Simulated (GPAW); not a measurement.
# Calculated records

**A GW chain in GPAW: WO2 (2H monolayer)**

The cell holds 3 atoms: 1 W and 2 O. Its edges and angles: a = 2.782 Å, b = 2.782 Å, c = 13.900 Å, α = 90.0°, β = 90.0°, γ = 120.0°. Vacuum lies along c.

```
method               : DFT, LDA, plane waves, PAW (and 1 further level or step)
program              : GPAW 26.7.0
settings of one run  : cutoff 700 eV, GPAW PAW setups 1.2.1 data release, 9×9×1 k-mesh
cost                 : 4 runs, 2 min in all on 8 MPI ranks of Arm Neoverse V1, shared host (the runs of this entry)
notes                : Values taken over the cell’s volume include its vacuum. The start is a generated structure, not a measured one. Limits: no spin-orbit coupling. Bands and cutoff are finite, so the gap is not at the basis limit. The miss can reach some tenths of an eV and take either sign; the mesh is an error of its own.
LDA gap              : 1.45 eV, indirect
G0W0 gap on the mesh : 3.01 eV
GW settings          : 9×9×1 mesh, 70 bands, screening to 48 eV, full frequency, Hilbert transform
known limits         : not at the basis limit; no spin-orbit coupling
```

G0W0 moves the gap on the mesh from 1.45 eV to 3.01 eV (+1.56 eV), with Z of 0.77 and 0.78 at the edges. Only 2 of the mesh's irreducible points were corrected, so a valley elsewhere could overtake.

[Paths, hosts, dates, memory and timing lines, banners, echoed tables and standing remarks are left out of the program output.]

[Logs are printed without paths, hosts, clocks, repeated set-up lines and the standing remarks that a program may print on its own settings, such as how far it seeks lower states.]

[Runs of the session that timed out or met a known fault of the program may be left out.]

[Hosts, paths, dates, database ids (printed as entryN), source tags and the programs' standing remarks are cut or masked in the printed files.]
